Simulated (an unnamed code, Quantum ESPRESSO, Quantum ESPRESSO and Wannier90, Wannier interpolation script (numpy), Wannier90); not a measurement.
**1 ML V on W(001), 1 substrate layers: anomalous Hall and Nernst conductivities from Wannier functions**

How large a transverse current does the Berry curvature of 1 ML V on W(001), 1 substrate layers drive, and how does it follow the filling?

Program: Quantum ESPRESSO and Wannier90. Level of theory: PBE, plane waves, spinors with spin–orbit coupling; Wannier interpolation. Results are calculated unless marked as measured.

## Step 1: Starting point

The cell holds 2 atoms: 1 W and 1 V. Its edges and angles: a = 3.165 Å, b = 3.165 Å, c = 15.529 Å, α = 90.0°, β = 90.0°, γ = 90.0°. pseudomorphic film on a typed substrate lattice, hard-sphere layer spacings, unrelaxed, 14 A of vacuum. Vacuum lies along c.

 

## Step 2: The state with spin–orbit coupling

Anomalous and spin Hall currents need spin–orbit coupling here, so the states are spinors from the start. The run fixes the density and the energy scale for the windows of the Wannier step. With the coupling on, the direction of the moments lowers the symmetry and decides which components may be finite.

Starting order: parallel moments, majority spin along (0.00, 0.00, 1.00).

scf.in

```
&control
  calculation = 'scf', prefix = 'w', outdir = './tmp', pseudo_dir = './pseudo'
/
&system
  ibrav = 0, nat = 2, ntyp = 2
  ecutwfc = 71
  occupations = 'smearing', smearing = 'fd', degauss = 0.003675
  nbnd = 55
  noncolin = .true., lspinorb = .true.
  starting_magnetization(1) = 0.107, angle1(1) = 0.0000, angle2(1) = 0.0000
  starting_magnetization(2) = 0.173, angle1(2) = 0.0000, angle2(2) = 0.0000
/
&electrons
  conv_thr = 1e-09, mixing_beta = 0.4, mixing_mode = 'plain', electron_maxstep = 100
/
CELL_PARAMETERS angstrom
 3.16469000 0.00000000 0.00000000
 0.00000000 3.16469000 0.00000000
 0.00000000 0.00000000 15.52917300
ATOMIC_SPECIES
 W 1.0 W.upf
 V 1.0 V.upf
ATOMIC_POSITIONS crystal
 W 0.00000000 0.00000000 0.45076400
 V 0.50000000 0.50000000 0.54923600
K_POINTS automatic
 7 7 1 0 0 0
```

On the command line:

```console
> OMP_NUM_THREADS=1 mpirun -n 2 pw.x -nk 2 -in scf.in > scf.out
```

The program printed:

```text
[excerpt: banner, timings and solver notes left out]
Program PWSCF v.7.5 starts
     bravais-lattice index     =            0
     lattice parameter (alat)  =       5.9804  a.u.
     unit-cell volume          =    1049.5600 (a.u.)^3
     number of atoms/cell      =            2
     number of atomic types    =            2
     number of electrons       =        27.00
     number of Kohn-Sham states=           55
     kinetic-energy cutoff     =      71.0000  Ry
     charge density cutoff     =     284.0000  Ry
     scf convergence threshold =      1.0E-09
     mixing beta               =       0.4000
     number of iterations used =            8  plain     mixing
     Exchange-correlation= PBE
                           (   1   4   3   4   0   0   0)
     Noncollinear calculation with spin-orbit
     celldm(1)=   5.980397  celldm(2)=   0.000000  celldm(3)=   0.000000
     celldm(4)=   0.000000  celldm(5)=   0.000000  celldm(6)=   0.000000
     crystal axes: (cart. coord. in units of alat)
               a(1) = (   1.000000   0.000000   0.000000 )
               a(2) = (   0.000000   1.000000   0.000000 )
               a(3) = (   0.000000   0.000000   4.907012 )
     reciprocal axes: (cart. coord. in units 2 pi/alat)
               b(1) = (  1.000000  0.000000  0.000000 )
               b(2) = (  0.000000  1.000000  0.000000 )
               b(3) = (  0.000000  0.000000  0.203790 )
     PseudoPot. # 1 for W  read from file:
     ./pseudo/W.upf
     Pseudo is Norm-conserving + core correction, Zval = 14.0
     Generated using ONCVPSP code by D. R. Hamann
     PseudoPot. # 2 for V  read from file:
     ./pseudo/V.upf
     Pseudo is Norm-conserving + core correction, Zval = 13.0
     Generated using ONCVPSP code by D. R. Hamann
     atomic species   valence    mass     pseudopotential
     W                14.00     1.00000     W ( 1.00)
     V                13.00     1.00000     V ( 1.00)
      8 Sym. Ops. (no inversion) found
   Cartesian axes
     site n.     atom                  positions (alat units)
         1        W      tau(   1) = (   0.0000000   0.0000000   2.2119045  )
         2        V      tau(   2) = (   0.5000000   0.5000000   2.6951079  )
     number of k points=    10  Fermi-Dirac smearing, width (Ry)=  0.0037
                       cart. coord. in units 2pi/alat
        k(    1) = (   0.0000000   0.0000000   0.0000000), wk =   0.0204082
        k(    2) = (   0.0000000   0.1428571   0.0000000), wk =   0.0816327
[... cut ...]
    -0.3607  -0.0211   0.5775   0.5983   1.3561   1.5611   1.8955   2.2651
     2.3065   2.5705   2.6482   2.9529   3.1232   3.9827   4.3459   5.0627
     6.1308   6.1941   7.1125   7.2709   7.4240   7.4733   7.7638   7.9981
     9.0000   9.5106   9.6176   9.8497  10.3393  10.5316  10.6561
          k = 0.2857 0.4286 0.0000 ( 10628 PWs)   bands (ev):
   -73.0328 -72.6170 -63.9651 -62.1248 -44.3156 -44.1931 -38.1601 -38.0248
   -37.5351 -36.2268 -35.9190 -35.7489 -34.7371 -34.5599 -34.2825 -34.2134
    -1.6653  -1.5720  -1.2903  -1.1945  -1.1166  -0.9809  -0.8881  -0.5452
     0.3244   0.4663   0.9009   1.4716   1.6585   1.7348   2.0312   2.4057
     2.5963   2.7045   2.8258   3.0574   3.5498   4.2221   5.4471   5.7328
     5.9054   6.2241   7.1502   7.3886   7.8343   8.0758   8.6053   8.6725
     8.9791   9.0852   9.7569   9.7888  10.4000  10.6967  10.7541
          k = 0.4286 0.4286 0.0000 ( 10690 PWs)   bands (ev):
   -73.0299 -72.6142 -63.9627 -62.1223 -44.3270 -44.2029 -38.1746 -38.0205
   -37.5486 -36.2497 -35.9098 -35.7624 -34.7693 -34.5730 -34.2917 -34.2519
    -1.9383  -1.8562  -1.4146  -1.1318  -0.9079  -0.8917  -0.8029  -0.7077
     0.8634   1.0787   1.4661   1.7476   1.9110   2.1201   2.7218   2.9876
     3.0484   3.1457   3.2891   3.5862   3.6964   3.9657   5.3865   5.6535
     6.6189   7.0855   7.9165   8.2276   8.8328   9.0334   9.1406   9.1754
     9.4680  10.0381  10.0482  10.2505  10.3750  10.4917  10.6128
     the Fermi energy is     0.8505 ev
!    total energy              =    -299.29154575 Ry
     estimated scf accuracy    <          1.1E-10 Ry
     smearing contrib. (-TS)   =      -0.00189367 Ry
     internal energy E=F+TS    =    -299.28965208 Ry
     The total energy is F=E-TS. E is the sum of the following terms:
     one-electron contribution =    -903.79868350 Ry
     hartree contribution      =     447.78867704 Ry
     xc contribution           =     -55.73873030 Ry
     ewald contribution        =     212.45908468 Ry
     total magnetization       =     0.00     0.00     0.90 Bohr mag/cell
     absolute magnetization    =     3.31 Bohr mag/cell
     convergence has been achieved in  57 iterations
     XML data file, charge density, pseudopotentials, collected wavefunctions
     Called by init_run:
     Called by electrons:
     Called by c_bands:
     Called by *egterg:
     Called by h_psi:
                                        0.00s GPU  (    1342 calls)
     General routines
     Parallel routines
=------------------------------------------------------------------------------=
   JOB DONE.
=------------------------------------------------------------------------------=
=------------------------------------------------------------------------------=
   JOB DONE.
=------------------------------------------------------------------------------=
```

Elapsed: 9.3 min, on 2 MPI ranks of Arm Neoverse V2, shared host.

This step gave:

| Quantity | Value |
| --- | --- |
| Fermi energy | 0.8505 eV |
| magnetization | 0, 0, 0.9 μB |
| absolute magnetization | 3.31 μB |

Spin moment in the sphere by atom:

| atom | x (μB) | y (μB) | z (μB) | size |
| --- | --- | --- | --- | --- |
| W1 | 0.00 | 0.00 | -0.80 | 0.80 |
| V2 | 0.00 | 0.00 | 1.74 | 1.74 |

The run ends ferrimagnetic; some typed moments changed sign, turned or fell under 0.15 μB.

## Step 3: Reference path

A path that lies mostly off the mesh serves as the test of the interpolation.

bands.in

```
&control
  calculation = 'bands', prefix = 'w', outdir = './tmp', pseudo_dir = './pseudo', verbosity = 'low'
/
&system
  ibrav = 0, nat = 2, ntyp = 2
  ecutwfc = 71
  occupations = 'smearing', smearing = 'fd', degauss = 0.003675
  nbnd = 55
  noncolin = .true., lspinorb = .true.
  starting_magnetization(1) = 0.107, angle1(1) = 0.0000, angle2(1) = 0.0000
  starting_magnetization(2) = 0.173, angle1(2) = 0.0000, angle2(2) = 0.0000
/
&electrons
  conv_thr = 1e-09, mixing_beta = 0.4, mixing_mode = 'plain', electron_maxstep = 100, diago_full_acc = .true.
/
CELL_PARAMETERS angstrom
 3.16469000 0.00000000 0.00000000
 0.00000000 3.16469000 0.00000000
 0.00000000 0.00000000 15.52917300
ATOMIC_SPECIES
 W 1.0 W.upf
 V 1.0 V.upf
ATOMIC_POSITIONS crystal
 W 0.00000000 0.00000000 0.45076400
 V 0.50000000 0.50000000 0.54923600
K_POINTS crystal_b
4
 0.00000000 0.00000000 0.00000000 10
 0.00000000 0.50000000 0.00000000 10
 0.50000000 0.50000000 0.00000000 10
 0.00000000 0.00000000 0.00000000 10
```

On the command line:

```console
> OMP_NUM_THREADS=1 mpirun -n 2 pw.x -nk 2 -in bands.in > bands.out
```

The program printed:

```text
[excerpt: banner, timings and solver notes left out]
[banner, memory and clock lines left out]
     bravais-lattice index     =            0
     lattice parameter (alat)  =       5.9804  a.u.
     unit-cell volume          =    1049.5600 (a.u.)^3
     number of atoms/cell      =            2
     number of atomic types    =            2
     number of electrons       =        27.00
     number of Kohn-Sham states=           55
     kinetic-energy cutoff     =      71.0000  Ry
     charge density cutoff     =     284.0000  Ry
     Exchange-correlation= PBE
[...]
-73.0465 -72.6305 -63.9756 -62.1361 -44.2620 -44.1475 -38.0910 -38.0311
   -37.4757 -36.1438 -35.9344 -35.6964 -34.5508 -34.5170 -34.2525 -34.0313
    -5.0175  -4.9239  -2.1014  -2.0817  -1.9439  -1.8566   0.2254   0.2662
     0.4979   0.5902   0.9225   1.0200   1.1704   1.3951   1.4652   1.6808
     1.7971   2.0683   2.8012   3.1050   3.3638   3.4810   3.7209   4.0542
     4.0976   4.3314   4.8154   4.8834   4.9518   5.0630   7.1060   7.2084
     8.0796   8.1221  11.0097  11.0259  11.3946  11.4537  11.8279
     XML data file, pseudopotentials, collected wavefunctions
                                        0.00s GPU  (    1118 calls)
                                        0.00s GPU  (    1118 calls)
```

Wall time 5.2 min (2 MPI ranks); 10 min of CPU time.

## Step 4: Non-self-consistent run

This interface needs every point of a uniform mesh, without symmetry, and many empty states for the outer window.

nscf.in

```
&control
  calculation = 'nscf', prefix = 'w', outdir = './tmp', pseudo_dir = './pseudo', verbosity = 'low'
/
&system
  ibrav = 0, nat = 2, ntyp = 2
  ecutwfc = 71
  occupations = 'smearing', smearing = 'fd', degauss = 0.003675
  nbnd = 176
  noncolin = .true., lspinorb = .true.
  starting_magnetization(1) = 0.107, angle1(1) = 0.0000, angle2(1) = 0.0000
  starting_magnetization(2) = 0.173, angle1(2) = 0.0000, angle2(2) = 0.0000
  nosym = .true., noinv = .true.
/
&electrons
  conv_thr = 1e-09, mixing_beta = 0.4, mixing_mode = 'plain', electron_maxstep = 100, diago_full_acc = .true.
/
CELL_PARAMETERS angstrom
 3.16469000 0.00000000 0.00000000
 0.00000000 3.16469000 0.00000000
 0.00000000 0.00000000 15.52917300
ATOMIC_SPECIES
 W 1.0 W.upf
 V 1.0 V.upf
ATOMIC_POSITIONS crystal
 W 0.00000000 0.00000000 0.45076400
 V 0.50000000 0.50000000 0.54923600
K_POINTS crystal
16
 0.0000000000 0.0000000000 0.0000000000 0.06250000
 0.0000000000 0.2500000000 0.0000000000 0.06250000
 0.0000000000 0.5000000000 0.0000000000 0.06250000
 ... (the rest of the uniform mesh)
```

On the command line:

```console
> OMP_NUM_THREADS=1 mpirun -n 2 pw.x -nk 2 -in nscf.in > nscf.out
```

The program printed:

```text
[excerpt: banner, timings and solver notes left out]
[banner, memory and clock lines left out]
     bravais-lattice index     =            0
     lattice parameter (alat)  =       5.9804  a.u.
     unit-cell volume          =    1049.5600 (a.u.)^3
     number of atoms/cell      =            2
     number of atomic types    =            2
     number of electrons       =        27.00
     number of Kohn-Sham states=          176
     kinetic-energy cutoff     =      71.0000  Ry
     charge density cutoff     =     284.0000  Ry
[...]
28.6673  28.7220  28.9531  29.0623  29.2959  29.4496  29.5206  29.6194
    29.6725  29.6941  30.5641  30.6735  30.7530  30.7716  31.1057  31.1821
    31.2276  31.2601  31.4784  31.5899  31.6317  31.6660  31.8116  31.8546
    32.0039  32.4490  32.4611  32.5781  32.6605  32.7174  33.0539  33.2505
    33.4867  33.5654  33.6570  33.8138  34.4055  34.4350  34.5150  34.5419
     the Fermi energy is     0.8975 ev
     (compare with:     0.8505 eV, computed in scf)
     XML data file, pseudopotentials, collected wavefunctions
                                        0.00s GPU  (     606 calls)
                                        0.00s GPU  (     606 calls)
```

Elapsed: 14 min, on 2 MPI ranks; 28 min of CPU time.

## Step 5: Overlaps, projections and spin matrices

Overlaps between neighbouring points give spreads and the position operator; the spin matrices serve the spin current.

pw2wan.in

```
&inputpp
  outdir = './tmp', prefix = 'w', seedname = 'w'
  write_mmn = .true., write_amn = .true., write_spn = .true., spn_formatted = .true.
/
```

On the command line:

```console
> OMP_NUM_THREADS=1 mpirun -n 2 pw2wannier90.x -in pw2wan.in > pw2wannier90.out
```

The program printed:

```text
[excerpt: banner, timings and solver notes left out]
[banner, memory and clock lines left out]
     Reading nscf_save data
     ./tmp/w.save/
     IMPORTANT: XC functional enforced from input :
     Exchange-correlation= PBE
                           (   1   4   3   4   0   0   0)
     Any further DFT definition will be discarded
     Please, verify this is what you really want
     Reading collected, re-writing distributed wavefunctions
      Spin CASE ( non-collinear )
  Wannier mode is: standalone
  -----------------
  *** Reading nnkp
  -----------------
[...]
0.000000    0.000000    2.211885  1  1  1    1.000000
[... cut ...]
  *** Compute  A projections
  Number of local k points =       16
  AMN calculated
  ---------------
  *** Compute  M
  ---------------
  Number of local k points =       16
  MMN calculated
  ------------------
  *** Compute  Spin
  ------------------
  Number of local k points =       16
  SPIN calculated
  *** Orbital terms are not computed
  *** SHC terms are not computed
  ----------------
  *** Write bands
  ----------------
  *** Plot info is not printed
  *** Parity info is not printed
  ------------
  *** Stop pp
  ------------
     Internal routines:
     Internal routines:
```

The job ended after 71 s (2 MPI ranks; 2.4 min of CPU time).

## Step 6: Wannier90

The subspace is chosen for smoothness across the zone with the frozen states kept; with no localisation steps the functions are the projections of the trial orbitals on that subspace.

w.win

```
num_wann = 36
num_bands = 160
exclude_bands = 1-16
dis_win_max = 33.52
dis_froz_max = 3.85
dis_num_iter = 100
dis_conv_tol = 1e-7
dis_mix_ratio = 0.8
num_iter = 0
conv_tol = 1e-6
conv_window = 4
num_print_cycles = 50
guiding_centres = true
spinors = true
spn_formatted = true
write_u_matrices = true
begin projections
f=0.000000,0.000000,0.450764:s;p;d
f=0.500000,0.500000,0.549236:s;p;d
end projections
begin unit_cell_cart
ang
 3.16469000 0.00000000 0.00000000
 0.00000000 3.16469000 0.00000000
 0.00000000 0.00000000 15.52917300
end unit_cell_cart
begin atoms_frac
W 0.00000000 0.00000000 0.45076400
V 0.50000000 0.50000000 0.54923600
end atoms_frac
mp_grid = 4 4 1
begin kpoints
 0.0000000000 0.0000000000 0.0000000000
 0.0000000000 0.2500000000 0.0000000000
 0.0000000000 0.5000000000 0.0000000000
 ... (the rest of the uniform mesh)
end kpoints
```

On the command line:

```console
> OMP_NUM_THREADS=1 mpirun -n 2 wannier90.x w > wannier90.out
```

The program printed:

```text
[excerpt: banners, tables of k-points and intermediate centres left out]
                                    SYSTEM
                                    ------
                              Lattice Vectors (Ang)
                    a_1     3.164690   0.000000   0.000000
                    a_2     0.000000   3.164690   0.000000
                    a_3     0.000000   0.000000  15.529173
                   Unit Cell Volume:     155.52875  (Ang^3)
                        Reciprocal-Space Vectors (Ang^-1)
                    b_1     1.985403   0.000000   0.000000
                    b_2     0.000000   1.985403   0.000000
                    b_3     0.000000   0.000000   0.404605
 *----------------------------------------------------------------------------*
 |   Site       Fractional Coordinate          Cartesian Coordinate (Ang)     |
 +----------------------------------------------------------------------------+
 | w    1   0.00000   0.00000   0.45076   |    0.00000   0.00000   6.99999    |
 | v    1   0.50000   0.50000   0.54924   |    1.58234   1.58234   8.52918    |
 *----------------------------------------------------------------------------*
                                ------------
                                K-POINT GRID
[... cut ...]
  WF centre and spread   18  (  0.000000, -0.000000,  6.953604 )     1.15198072
  WF centre and spread   19  (  1.582345,  1.582345,  8.546412 )     2.43220679
  WF centre and spread   20  (  1.582345,  1.582345,  8.518764 )     2.45247614
  WF centre and spread   21  (  1.582345,  1.582345,  8.600368 )     3.00159018
  WF centre and spread   22  (  1.582345,  1.582345,  8.555824 )     2.83855884
  WF centre and spread   23  (  1.582345,  1.582345,  9.208069 )     2.17438328
  WF centre and spread   24  (  1.582345,  1.582345,  9.155166 )     2.19374819
  WF centre and spread   25  (  1.582345,  1.582345,  9.208069 )     2.17438328
  WF centre and spread   26  (  1.582345,  1.582345,  9.155166 )     2.19374819
  WF centre and spread   27  (  1.582345,  1.582345,  8.551862 )     0.92027520
  WF centre and spread   28  (  1.582345,  1.582345,  8.575549 )     1.00523206
  WF centre and spread   29  (  1.582345,  1.582345,  8.547344 )     0.74231943
  WF centre and spread   30  (  1.582345,  1.582345,  8.550092 )     0.82125412
  WF centre and spread   31  (  1.582345,  1.582345,  8.547344 )     0.74231943
  WF centre and spread   32  (  1.582345,  1.582345,  8.550092 )     0.82125412
  WF centre and spread   33  (  1.582345,  1.582345,  8.531982 )     0.73833006
  WF centre and spread   34  (  1.582345,  1.582345,  8.532284 )     0.81725901
  WF centre and spread   35  (  1.582345,  1.582345,  8.548951 )     0.73737472
  WF centre and spread   36  (  1.582345,  1.582345,  8.561945 )     0.81690414
  Sum of centres and spreads ( 28.482210, 28.482210,281.480932 )    63.76639620
         Spreads (Ang^2)       Omega I      =    35.668143840
        ================       Omega D      =     0.113400484
                               Omega OD     =    27.984851878
    Final Spread (Ang^2)       Omega Total  =    63.766396202
 Writing checkpoint file w.chk... done
 *---------------------------------------------------------------------------*
 |                               PLOTTING                                    |
 *---------------------------------------------------------------------------*
 *===========================================================================*
 *===========================================================================*
 All done: wannier90 exiting
```

Wannier90's subspace iteration was stopped at its cap, which is common practice; the check of the interpolation is the first test of the model.

Numbers from this step:

| Quantity | Value |
| --- | --- |
| gauge-invariant spread | 35.67 Å² |
| diagonal spread | 0.1134 Å² |
| off-diagonal spread | 27.98 Å² |
| total spread | 63.77 Å² |

(Continued in part 2 of 3.)

[Logs and program files are shortened in this print: banners, set-up blocks, solver, clock and traceback lines can be left out without a mark of their own.]

[Logs are printed without paths, hosts, clocks, repeated set-up lines and the standing remarks that a program may print on its own settings, such as how far it seeks lower states.]

[Hosts, paths, dates, database ids (printed as entryN), source tags and the programs' standing remarks are cut or masked in the printed files.]

[Where a cell is said to come from a database of computed structures, the database is the Materials Project.]

[Lattice constants of own cells that a recipe calls measured were typed without a cited source.]
